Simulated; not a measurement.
Computed results, one entry a study. Some values are withheld and marked by numbers in brackets.

## The perfect Au wire along [110], 8 atoms a period

The cell holds 8 atoms: 8 Au. Its edges and angles: a = 10.960 Å, b = 12.683 Å, c = 2.747 Å, α = 90.0°, β = 90.0°, γ = 90.0°. Vacuum lies along a and b. The structure's axis is c.

| Item | Value |
| --- | --- |
| method | DFT PBE, plane waves, PAW; relaxation of a wire's period; PAW set soft_1 (and 1 further level or step) |
| program | unnamed code |
| settings of one run | cutoff 420 eV, 1×1×28 k-mesh, Fermi-Dirac occupations, smearing width 0.05 eV, PAW set soft 1 |
| cost | 2 runs, 2 min in all on 4 threads of Arm Neoverse V1, shared host (the runs of this entry) |
| notes | Values taken over the cell’s volume include its vacuum. Spin-orbit coupling is left out. |
| cell length, PBE | 2.747 Å |
| ballistic conductance by band crossings, a lower bound, PBE | [1] |

Q: Give the missing entries.

[1] ballistic conductance by band crossings, a lower bound, PBE (Au wire along [110], 8 atoms a period): 7 G₀. Under PBE the cell's length is 2.75 Å, and the bands cross the Fermi level 7 times between Γ and Z, which gives a perfect wire at least 7 G₀ (opposite crossings within one step of the path cancel in such a count).

[Hosts, paths, dates, database ids (printed as entryN), source tags and the programs' standing remarks are cut or masked in the printed files.]
